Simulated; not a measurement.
# Simulated STM of Ni monolayer on Be(0001), started ferromagnetic, part 2 of 3

What would an STM show on Ni monolayer on Be(0001), started ferromagnetic at several biases?

Plane-wave DFT, PBE, built-in PAW (the session's first sound run).

So far. Step 2 (Relaxing the slab): The work function of the upper face is 4.98 eV.

### Step 3. Band densities for the images

This step: plane-wave DFT, PBE, built-in PAW; Tersoff-Hamann images.

In the Tersoff-Hamann model the current follows the density of the states between the Fermi level and the bias, at the tip's place. That density is a faint tail, so the mesh is dense, empty bands are added and converged tightly, and narrow windows give the spectrum.

Contents of input.yaml:

```yaml
crystal:
  lattice:
    - [4.58, 0.0, 0.0]
    - [1.145, 1.9831981747, 0.0]
    - [0.0, 0.0, 24.17686]
  atoms:
    - { symbol: Be, position: [0.0, 0.0, 0.3515758457] }
    - { symbol: Be, position: [0.5, 0.0, 0.3515758457] }
    - { symbol: Be, position: [0.33333333, 0.66666667, 0.4257879228] }
    - { symbol: Be, position: [0.83333333, 0.66666667, 0.4257879228] }
    - { symbol: Be, position: [-2.9e-09, 2.9e-09, 0.5002729061] }
    - { symbol: Be, position: [0.4999999971, 2.9e-09, 0.5002729061] }
    - { symbol: Be, position: [0.3333333303, 0.6666666697, 0.5750419698] }
    - { symbol: Be, position: [0.8333333303, 0.6666666697, 0.5750419698] }
    - { symbol: Ni, position: [-8.0e-10, 8.0e-10, 0.6495570523], spin: 3.0 }
    - { symbol: Ni, position: [0.4999999992, 8.0e-10, 0.6495570523], spin: 3.0 }
magnetization:
  spin_polarized: true
kpoints:
  mp_grid: { grid: [18, 30, 1] }
hamiltonian:
  xc: pbe
scf:
  occupations: { method: fermi_dirac, width: 0.05 }
  convergence: { dr2_threshold: 1.0e-09 }
  n_extra_bands: 22
efield:
  axis: 3
  dipole_correction: true
  ramp_position: 0.97
  ramp_width: 0.06
output:
  band_densities:
    - { e_range: [-0.05, 0] }
    - { e_range: [-0.4, 0] }
    - { e_range: [-1.2, 0] }
    - { e_range: [0, 0.05] }
    - { e_range: [0, 0.4] }
    - { e_range: [0, 1.2] }
    - { e_range: [-2.0, -1.8] }
    - { e_range: [-1.8, -1.6] }
    - { e_range: [-1.6, -1.4] }
    - { e_range: [-1.4, -1.2] }
    - { e_range: [-1.2, -1.0] }
    - { e_range: [-1.0, -0.8] }
    - { e_range: [-0.8, -0.6] }
    - { e_range: [-0.6, -0.4] }
    - { e_range: [-0.4, -0.2] }
    - { e_range: [-0.2, 0.0] }
    - { e_range: [0.0, 0.2] }
    - { e_range: [0.2, 0.4] }
    - { e_range: [0.4, 0.6] }
    - { e_range: [0.6, 0.8] }
    - { e_range: [0.8, 1.0] }
    - { e_range: [1.0, 1.2] }
    - { e_range: [1.2, 1.4] }
    - { e_range: [1.4, 1.6] }
    - { e_range: [1.6, 1.8] }
    - { e_range: [1.8, 2.0] }
  band_residual_tolerance: 0.0001
  dos: { projected: true, e_range: [-5, 4] }
  write_potential: true
  write_density: true
  volumetric_format: npy
```

Run with:

```bash
$ dft run input.yaml --threads 4 --pin off --max-ram 6144MiB --backend cpu --events-out ev --progress --plain --runs-dir out
```

Numbers of over 12 decimals in the logs are rounded to 6 here.

What it wrote:

```text
Warning: crystal.symmetry: narrowed to the stabiliser of the k-point mesh — unitary ops 4 → 2; excluded 2 operations that carry a point of the 18×30×1 mesh (shift [0, 0, 0]) off the mesh (the run samples exactly the mesh kpoints.mp_grid names, as under crystal.symmetry.detect: false, and its converged state has the mesh's symmetry, not the crystal's; ε∞, the Born charges and the force constants of a linear response (`dielectric:` by the response, `phonons.method: dfpt`) are averaged over those of the crystal's operations that the state keeps within a tolerance, where `mesh_tensors`, `unaveraged_element` or `gamma_mean_max_change_ev_ang2` stands beside them; [rest of the remark cut]
[...]
Crystal: 10 atoms, lattice volume = 219.600 Å³
Basis set: ecut = 420 eV, 4315 PW (Γ)
Bands: 48, of which v1, the nominal top of the filled ones, is band 26 counted from 1 (25 counted from 0)
Symmetry: 2 space group operations
k-points: 272 of 540 (time reversal used)
[...]
Starting moments: Σ|m| = 6 μB on 2 of 10 sites
[...]
SCF iter   1: F=—  HF=-12420.635462 eV  |F-HF|=—  |Δ(HF+E_count)|=         —  Δρ=7.42e-2 (↑7.42e-2 ↓2.82e-2)  dr2=2.43e1  dr2_m=4.81e0  M=1.707 μB ∫|m|=1.875 μB  β_m=0.52  ethr=3.10e-3  p=0.000 e·Å  D=9.64e-7 V/Å  ΔV_dip=-0.00 eV  dr2_dipole=3.86e0  V_vac-E_F(+/−)=8.44/8.44 eV  ⟨swp⟩=11.5  Hψ=194905  notcnv=0  defer=2930
[...]
SCF iter  17: F=-12419.589964 eV  HF=-12419.589964 eV  |F-HF|=1.46e-11  |Δ(HF+E_count)|=  2.06e-10  Δρ=5.31e-8 (↑5.21e-8 ↓5.31e-8)  dr2=1.96e-11  dr2_m=4.23e-12  M=0.000 μB ∫|m|=0.000 μB  ethr=1.00e-12  p=0.014 e·Å  D=1.14e-2 V/Å  ΔV_dip=-0.28 eV  dr2_dipole=6.74e-12  V_vac-E_F(+/−)=4.98/5.26 eV  ⟨swp⟩=21.3  Hψ=211386  notcnv=0
SCF 1 converged in 17 iterations: F = -12419.589964 eV  dr2 = 1.96e-11
[...]
WARN: The output density's exchange-correlation potential varies sharply where the density is thin. Do not read a vacuum level from v_tot or v_xc, or from such a field of the output density. On a cell that repeats whose density bears no net charge and no dipole along the vacuum's axis use v_es (v_loc + v_h of the components); under efield.dipole_correction with no amplitude use v_es + v_field, which holds any externa [...]
SCF converged after 17 iterations
Magnetization: 0.0000 μB (26.0000 up, 26.0000 down)
Absolute magnetization: 0.0000 μB (∫|ρ↑−ρ↓|, with the PAW one-centre terms)
[...]
Per-site moments (μB) at R_I (Å): [(-1.9336398450694955e-8, 0.919351), (-1.9336398450694985e-8, 0.919351), (7.560062506707995e-8, 0.919351), (7.560062506707987e-8, 0.919351), (2.7270045164198024e-7, 0.921544), (2.7270045164198045e-7, 0.921544), (1.6276188777457145e-7, 0.921786), (1.6276188777457169e-7, 0.921786), (6.795964737684771e-6, 0.921786), (6.795964737684771e-6, 0.921786)]
Free energy (F): -12419.589964 eV
[...]
Internal energy: -12419.549912 eV  (E = F + TS)
E sigma→0 (E₀):  -12419.569938 eV
Entropy (-TS):   -0.040052 eV (-4.005 meV/atom)
Fermi energy:    0.950521 eV
Dipole field:    D = 0.011426 V/Å  (p = 0.013866 e·Å, saw-weighted, corrected)
Work function:   Φ+ = 4.9804 eV   Φ− = 5.2566 eV
[...]
--- Band table (eV; the first three rows and the last of 544) ---
  k-point 0 ↑: bands = [... 22 lower, -0.2985, -0.0059, 0.3911, 0.4923, 0.4931, 1.2316, 1.8516, 3.6288, ... 18 higher]
  k-point 1 ↑: bands = [... 22 lower, -0.3552, -0.0301, 0.3782, 0.4868, 0.5682, 1.0405, 2.0341, 3.5975, ... 18 higher]
  k-point 2 ↑: bands = [... 22 lower, -0.4862, -0.0996, 0.2765, 0.4706, 0.7553, 0.7809, 2.3352, 3.5793, ... 18 higher]
  k-point 271 ↓: bands = [... 22 lower, 0.2657, 0.2657, 1.7679, 1.7679, 3.4650, 3.4650, 3.7320, 3.7320, ... 18 higher]
--- Band densities, each state counted as filled ---
  window                                       electrons  max residual (eV)  cut levels
  e_range: [-0.05, 0]                0.144444 + 0.144444             5.7e-6           0
  e_range: [-0.4, 0]                 0.903704 + 0.903704             5.7e-6           0
  e_range: [-1.2, 0]                 3.618519 + 3.618519             5.7e-6           0
  e_range: [0, 0.05]                 0.100000 + 0.100000             6.9e-6           0
  e_range: [0, 0.4]                  0.683333 + 0.683333             2.7e-5           0
  e_range: [0, 1.2]                  1.607407 + 1.607407             5.0e-5           0
  e_range: [-2, -1.8]                0.764815 + 0.764815             3.5e-6           0
  e_range: [-1.8, -1.6]              0.725926 + 0.725926             2.9e-6           0
  e_range: [-1.6, -1.4]              0.751852 + 0.751852             3.7e-6           0
  e_range: [-1.4, -1.2]              0.609259 + 0.609259             3.4e-6           0
  e_range: [-1.2, -1]                0.725926 + 0.725926             2.4e-6           0
  e_range: [-1, -0.8]                0.820370 + 0.820370             3.7e-6           0
  e_range: [-0.8, -0.6]              0.674074 + 0.674074             3.7e-6           0
  e_range: [-0.6, -0.4]              0.494444 + 0.494444             2.9e-6           0
  e_range: [-0.4, -0.2]              0.374074 + 0.374074             3.6e-6           0
  e_range: [-0.2, 0]                 0.529630 + 0.529630             5.7e-6           0
  e_range: [0, 0.2]                  0.444444 + 0.444444             1.7e-5           0
  e_range: [0.2, 0.4]                0.238889 + 0.238889             2.7e-5           0
  e_range: [0.4, 0.6]                0.311111 + 0.311111             4.8e-5           0
  e_range: [0.6, 0.8]                0.255556 + 0.255556             5.0e-5           0
  e_range: [0.8, 1]                  0.183333 + 0.183333             4.8e-5           0
  e_range: [1, 1.2]                  0.174074 + 0.174074             3.5e-5           0
  e_range: [1.2, 1.4]                0.181481 + 0.181481             4.7e-5           0
  e_range: [1.4, 1.6]                0.162963 + 0.162963             3.9e-5           0
  e_range: [1.6, 1.8]                0.166667 + 0.166667             3.8e-5           0
  e_range: [1.8, 2]                  0.211111 + 0.211111             3.4e-5           0
```

Elapsed: 3.6 min, on 4 threads of Intel Xeon Platinum 8375C at 2.90GHz (Ice Lake), shared host; peak memory 5.4 GiB; 14 min of CPU time.

The column dr2 measures how far the density is from self-consistency, as an energy; F and HF (Harris–Foulkes) agree once it is small.

This step gave:

```yaml
energy_at_zero_smearing: -12419.5699 eV
work_function_upper_face: 4.980 eV
work_function_lower_face: 5.257 eV
dipole_along_the_normal: 0.01387 e·Å
decay_constant_at_minus_0p05_v: 1.138 Å⁻¹
decay_constant_at_minus_0p4_v: 1.139 Å⁻¹
decay_constant_at_minus_1p2_v: 1.180 Å⁻¹
decay_constant_at_plus_0p05_v: 1.123 Å⁻¹
decay_constant_at_plus_0p4_v: 1.115 Å⁻¹
decay_constant_at_plus_1p2_v: 1.124 Å⁻¹
step_between_the_vacuum_levels: -0.2762 eV
```

Tip height over the top atom over a1 and a2. Constant current at the density 3.108e-05 e/Å^3, sample bias -0.4 V.

Ten even steps from '0' (3.494 Å) to '9' (3.511 Å):
```
9862114798621147
8863113688631136
7763102577631025
5653101356531013
4542100145421001
2332100123321001
1221100012211000
1111111111111111
1100112211001122
2100123321001233
4200134542001345
5310135653101356
7520136775201367
8631136886311368
9741136897411368
9852125898521258
```
Columns: a1 from 0 to 0.938; rows upwards: a2 from 0 to 0.938.

Tip height over the top atom over a1 and a2. Constant current at the density 3.108e-05 e/Å^3, sample bias -0.4 V, tip polarisation 0.4 along the up spin.

Ten even steps from '0' (3.494 Å) to '9' (3.511 Å):
```
9862114798621147
8863113688631136
7763102577631025
5653101356531013
4542100145421001
2332100123321001
1221100012211000
1111111111111111
1100112211001122
2100123321001233
4200134542001345
5310135653101356
7520136775201367
8631136886311368
9741136897411368
9852125898521258
```
Columns: a1 from 0 to 0.938; rows upwards: a2 from 0 to 0.938.

Tip height over the top atom over a1 and a2. Constant current at the density 3.728e-05 e/Å^3, sample bias -1.2 V.

Ten even steps from '0' (3.490 Å) to '9' (3.509 Å):
```
9975446899754468
8876556788765567
7876556778765567
6766555667665556
5555555555555555
4444455544444555
3323455433234554
3212355532123555
3101245531012455
4200246642002466
5300146753001467
6410146764101467
7521146875211468
8742247887422478
9853247998532479
9864346898643468
```
Columns: a1 from 0 to 0.938; rows upwards: a2 from 0 to 0.938.

Tip height over the top atom over a1 and a2. Constant current at the density 3.728e-05 e/Å^3, sample bias -1.2 V, tip polarisation 0.4 along the up spin.

Ten even steps from '_' (3.490 Å) to '@' (3.509 Å):
```
@@@@##++====**%%@@@@##++====**%%
%%%%##**++++**##%%%%##**++++**##
##%%##**++++**####%%##**++++**##
**##****++++++****##****++++++**
++++++++++++++++++++++++++++++++
==========++++++==========++++++
----::--==++++==----::--==++++==
--::..::--++++++--::..::--++++++
--..__..::==++++--..__..::==++++
==::____::==****==::____::==****
++--____..==**##++--____..==**##
**==..__..==**##**==..__..==**##
##++::....==**%%##++::....==**%%
%%##==::::==##%%%%##==::::==##%%
@@%%++--::==##@@@@%%++--::==##@@
@@%%**==--==**%%@@%%**==--==**%%
```
Columns: a1 from 0 to 0.938; rows upwards: a2 from 0 to 0.938.

Density over a1 and a2. Constant height 3.5 Å over the top atom, sample bias +1.2 V, tip polarisation 0.4 along the up spin.

Values in units of 1e-4 e/Å³, 16 rows by 16 columns:
```
2.4 2.4 2.4 2.4 2.4 2.4 2.4 2.4 2.4 2.4 2.4 2.4 2.4 2.4 2.4 2.4
2.4 2.4 2.4 2.4 2.4 2.4 2.4 2.4 2.4 2.4 2.4 2.4 2.4 2.4 2.4 2.4
2.4 2.4 2.4 2.4 2.4 2.4 2.4 2.4 2.4 2.4 2.4 2.4 2.4 2.4 2.4 2.4
2.4 2.4 2.4 2.4 2.4 2.4 2.4 2.4 2.4 2.4 2.4 2.4 2.4 2.4 2.4 2.4
2.4 2.4 2.4 2.4 2.4 2.4 2.4 2.4 2.4 2.4 2.4 2.4 2.4 2.4 2.4 2.4
2.4 2.4 2.4 2.4 2.4 2.4 2.4 2.4 2.4 2.4 2.4 2.4 2.4 2.4 2.4 2.4
2.4 2.4 2.4 2.4 2.4 2.4 2.4 2.4 2.4 2.4 2.4 2.4 2.4 2.4 2.4 2.4
2.4 2.4 2.4 2.4 2.4 2.4 2.4 2.4 2.4 2.4 2.4 2.4 2.4 2.4 2.4 2.4
2.4 2.4 2.4 2.4 2.4 2.4 2.4 2.4 2.4 2.4 2.4 2.4 2.4 2.4 2.4 2.4
2.4 2.4 2.4 2.4 2.4 2.4 2.4 2.4 2.4 2.4 2.4 2.4 2.4 2.4 2.4 2.4
2.4 2.4 2.4 2.4 2.4 2.4 2.4 2.4 2.4 2.4 2.4 2.4 2.4 2.4 2.4 2.4
2.4 2.4 2.4 2.4 2.4 2.4 2.4 2.4 2.4 2.4 2.4 2.4 2.4 2.4 2.4 2.4
2.4 2.4 2.4 2.4 2.4 2.4 2.4 2.4 2.4 2.4 2.4 2.4 2.4 2.4 2.4 2.4
2.4 2.4 2.4 2.4 2.4 2.4 2.4 2.4 2.4 2.4 2.4 2.4 2.4 2.4 2.4 2.4
2.4 2.4 2.4 2.4 2.4 2.4 2.4 2.4 2.4 2.4 2.4 2.4 2.4 2.4 2.4 2.4
2.4 2.4 2.4 2.4 2.4 2.4 2.4 2.4 2.4 2.4 2.4 2.4 2.4 2.4 2.4 2.4
```
Columns: a1 from 0 to 0.938; rows upwards: a2 from 0 to 0.938.

Local density of states 4 A over the top atom against energy, zero at the Fermi level; values in e/(Å³ eV):

| energy (eV) | mean over the cell | over the first top atom | over the second top atom | over Ni (atom 9) | over Be (atom 7) |
| --- | --- | --- | --- | --- | --- |
| -1.90 | 3.6e-5 | 3.6e-5 | 3.6e-5 | 3.6e-5 | 3.6e-5 |
| -1.70 | 3.9e-5 | 3.9e-5 | 3.9e-5 | 3.9e-5 | 3.9e-5 |
| -1.50 | 4.2e-5 | 4.2e-5 | 4.2e-5 | 4.2e-5 | 4.2e-5 |
| -1.30 | 3.9e-5 | 3.9e-5 | 3.9e-5 | 3.9e-5 | 3.9e-5 |
| -1.10 | 1.6e-6 | 1.6e-6 | 1.6e-6 | 1.6e-6 | 1.7e-6 |
| -0.90 | 1.5e-6 | 1.5e-6 | 1.5e-6 | 1.5e-6 | 1.6e-6 |
| -0.70 | 1.5e-6 | 1.5e-6 | 1.5e-6 | 1.5e-6 | 1.7e-6 |
| -0.50 | 2.6e-6 | 2.7e-6 | 2.7e-6 | 2.7e-6 | 2.7e-6 |
| -0.30 | 1.5e-5 | 1.5e-5 | 1.5e-5 | 1.5e-5 | 1.5e-5 |
| -0.10 | 3.5e-5 | 3.6e-5 | 3.6e-5 | 3.6e-5 | 3.5e-5 |
| -0.03 | 5.4e-5 | 5.4e-5 | 5.4e-5 | 5.4e-5 | 5.4e-5 |
| 0.03 | 3.7e-5 | 3.7e-5 | 3.7e-5 | 3.7e-5 | 3.7e-5 |
| 0.10 | 4.3e-5 | 4.3e-5 | 4.3e-5 | 4.3e-5 | 4.3e-5 |
| 0.30 | 5.9e-5 | 6.0e-5 | 6.0e-5 | 6.0e-5 | 5.9e-5 |
| 0.50 | 7.2e-5 | 7.2e-5 | 7.2e-5 | 7.2e-5 | 7.2e-5 |
| 0.70 | 6.6e-5 | 6.6e-5 | 6.6e-5 | 6.6e-5 | 6.6e-5 |
| 0.90 | 7.7e-5 | 7.7e-5 | 7.7e-5 | 7.7e-5 | 7.6e-5 |
| 1.10 | 7.3e-5 | 7.3e-5 | 7.3e-5 | 7.3e-5 | 7.3e-5 |
| 1.30 | 7.6e-5 | 7.6e-5 | 7.6e-5 | 7.6e-5 | 7.6e-5 |
| 1.50 | 7.1e-5 | 7.1e-5 | 7.1e-5 | 7.1e-5 | 7.0e-5 |
| 1.70 | 6.5e-5 | 6.5e-5 | 6.5e-5 | 6.5e-5 | 6.5e-5 |
| 1.90 | 8.3e-5 | 8.3e-5 | 8.3e-5 | 8.3e-5 | 8.3e-5 |

Table of spin polarisation of the vacuum states at 4 A by energy, zero at the Fermi level:

| energy (eV) | mean over the cell | over the first top atom | over the second top atom | over Ni (atom 9) | over Be (atom 7) |
| --- | --- | --- | --- | --- | --- |
| -1.90 | 3.1e-6 | 3.1e-6 | 3.1e-6 | 3.1e-6 | 3.1e-6 |
| -1.70 | -6.3e-6 | -6.3e-6 | -6.3e-6 | -6.3e-6 | -6.3e-6 |
| -1.50 | -2.3e-6 | -2.3e-6 | -2.3e-6 | -2.3e-6 | -2.3e-6 |
| -1.30 | -1.8e-6 | -1.8e-6 | -1.8e-6 | -1.8e-6 | -1.8e-6 |
| -1.10 | -5.2e-7 | -2.7e-7 | -2.7e-7 | -2.7e-7 | -8.2e-7 |
| -0.90 | -3.6e-6 | -3.9e-6 | -3.9e-6 | -3.9e-6 | -3.4e-6 |
| -0.70 | 1.1e-6 | 1.4e-6 | 1.4e-6 | 1.4e-6 | 5.2e-7 |
| -0.50 | 9.7e-7 | 9.4e-7 | 9.4e-7 | 9.4e-7 | 8.3e-7 |
| -0.30 | 4.9e-7 | 3.4e-7 | 3.4e-7 | 3.4e-7 | 5.3e-7 |
| -0.10 | -4.3e-7 | -5.1e-7 | -5.1e-7 | -5.1e-7 | -4.4e-7 |
| -0.03 | -4.7e-7 | -6.7e-7 | -6.7e-7 | -6.7e-7 | -4.9e-7 |
| 0.03 | -4.4e-7 | -5.5e-7 | -5.5e-7 | -5.5e-7 | -4.0e-7 |
| 0.10 | -8.2e-7 | -8.4e-7 | -8.4e-7 | -8.4e-7 | -8.1e-7 |
| 0.30 | -1.4e-6 | -1.3e-6 | -1.3e-6 | -1.3e-6 | -1.4e-6 |
| 0.50 | -1.4e-6 | -1.2e-6 | -1.2e-6 | -1.2e-6 | -1.5e-6 |
| 0.70 | 3.5e-7 | 9.0e-7 | 9.0e-7 | 9.0e-7 | 2.6e-7 |
| 0.90 | -2.3e-6 | -2.6e-6 | -2.6e-6 | -2.6e-6 | -1.9e-6 |
| 1.10 | -1.2e-6 | -2.2e-6 | -2.2e-6 | -2.2e-6 | -7.9e-7 |
| 1.30 | -7.5e-7 | -1.9e-6 | -1.9e-6 | -1.9e-6 | -3.3e-7 |
| 1.50 | 2.2e-7 | 2.5e-7 | 2.5e-7 | 2.5e-7 | -2.6e-7 |
| 1.70 | 6.7e-7 | 8.5e-7 | 8.5e-7 | 8.5e-7 | 1.5e-7 |
| 1.90 | -9.1e-7 | -1.1e-6 | -1.1e-6 | -1.1e-6 | -1.1e-6 |

States from 0 to 0.4 eV. Table of planar mean of the window's density by height over the top atom:

| height over the top atom (Å) | planar mean of the window's density (e/Å³) |
| --- | --- |
| 1.50 | 0.00334 |
| 1.75 | 0.00217 |
| 2.00 | 0.00136 |
| 2.25 | 8.3e-4 |
| 2.50 | 5.1e-4 |
| 2.75 | 3.0e-4 |
| 3.00 | 1.8e-4 |
| 3.25 | 1.1e-4 |
| 3.50 | 6.2e-5 |
| 3.75 | 3.6e-5 |
| 4.00 | 2.1e-5 |
| 4.25 | 1.2e-5 |
| 4.50 | 6.6e-6 |
| 4.75 | 3.7e-6 |
| 5.00 | 2.1e-6 |
| 5.25 | 1.2e-6 |
| 5.50 | 6.6e-7 |
| 5.75 | 3.7e-7 |
| 6.00 | 2.0e-7 |
| 6.25 | 1.1e-7 |
| 6.50 | 6.3e-8 |
| 6.75 | 3.5e-8 |

Projected DOS per atom over height of the atomic layer and energy from the Fermi level. Layers: Be2 Be2 Be2 Be2 Ni2 from below.

Values in states/eV, 22 rows by 5 columns, each cell a mean:
```
0.08 0.14 0.08 0.02 0.02
0.05 0.09 0.09 0.04 0.12
0.14 0.09 0.09 0.09 0.13
0.16 0.06 0.07 0.07 0.11
0.03 0.03 0.05 0.16 0.27
0.01 0.01 0.03 0.10 0.27
0.01 0.01 0.03 0.08 0.30
0.01 0.02 0.04 0.08 0.36
0.04 0.04 0.04 0.07 0.51
0.06 0.06 0.09 0.07 1.21
0.07 0.06 0.09 0.05 1.26
0.08 0.07 0.06 0.06 2.62
0.12 0.09 0.04 0.06 2.59
0.17 0.15 0.06 0.08 2.35
0.16 0.13 0.07 0.04 2.97
0.14 0.06 0.06 0.06 2.50
0.20 0.09 0.09 0.11 1.85
0.21 0.15 0.12 0.05 1.64
0.19 0.12 0.15 0.07 1.71
0.18 0.14 0.12 0.11 1.35
0.17 0.15 0.16 0.14 0.99
0.17 0.15 0.16 0.11 0.63
```
Columns: height of the atomic layer (Å) from 8.5 to 15.7; rows upwards: energy from the Fermi level (eV) from -4.97 to 3.92.

Band density in the ca plane at fractional y = 0.000, with atoms of Be and Ni within 0.2 Å of it.

Ten steps, logarithmic in the rise over the least value, from '0' (0.00 Å⁻³) to '9' (0.18 Å⁻³), each cell a mean:
```
01221112221111111221102588421000000000000000
01121001111111111121100254110000000000000000
01121001111111111111100011100000000000000000
01121001111011111111100132110000000000000000
01221011211011111221101476311000000000000000
01221112211111112221102698521000000000000000
01221112221111111221102598421000000000000000
01221001111111111121100254210000000000000000
01121001111111111111100011100000000000000000
01121001111011111111100132110000000000000000
01221011111011111221101376311000000000000000
01221122211111012221102699521000000000000000
```
Columns run along c (16.0 Å, from fractional 0.28 to 0.94 of the cell), rows up along a (4.6 Å). Atoms in or near the plane, at fractional coordinates: Be at (0.35, 0.00), Be at (0.35, 0.50), Be at (0.50, 0.00), Be at (0.50, 0.50), Ni at (0.65, 0.00), Ni at (0.65, 0.50).

Band density in the ca plane at fractional y = 0.000, with atoms of Be and Ni within 0.2 Å of it.

Values in units of 1e-1 Å⁻³, 7 rows by 16 columns, each cell a mean:
```
0.1 0.1 0.1 0.1 0.1 0.1 0.2 0.1 1.7 2.0 0.1 0.0 0.0 0.0 0.0 0.0
0.1 0.1 0.1 0.1 0.1 0.1 0.1 0.1 0.1 0.1 0.0 0.0 0.0 0.0 0.0 0.0
0.1 0.1 0.1 0.1 0.1 0.1 0.2 0.1 1.0 1.1 0.0 0.0 0.0 0.0 0.0 0.0
0.1 0.1 0.1 0.1 0.1 0.1 0.2 0.1 4.1 4.6 0.1 0.0 0.0 0.0 0.0 0.0
0.1 0.1 0.1 0.1 0.1 0.1 0.2 0.1 0.3 0.4 0.0 0.0 0.0 0.0 0.0 0.0
0.1 0.1 0.1 0.1 0.1 0.1 0.1 0.1 0.2 0.2 0.0 0.0 0.0 0.0 0.0 0.0
0.1 0.1 0.1 0.1 0.1 0.1 0.2 0.1 3.4 3.9 0.1 0.0 0.0 0.0 0.0 0.0
```
Columns run along c (16.0 Å, from fractional 0.28 to 0.94 of the cell), rows up along a (4.6 Å). Atoms in or near the plane, at fractional coordinates: Be at (0.35, 0.00), Be at (0.35, 0.50), Be at (0.50, 0.00), Be at (0.50, 0.50), Ni at (0.65, 0.00), Ni at (0.65, 0.50).

(Part 2 of 3 ends here.)

[Logs are printed without paths, hosts, clocks, repeated set-up lines and the standing remarks that a program may print on its own settings, such as how far it seeks lower states.]

[Hosts, paths, dates, database ids (printed as entryN), source tags and the programs' standing remarks are cut or masked in the printed files.]
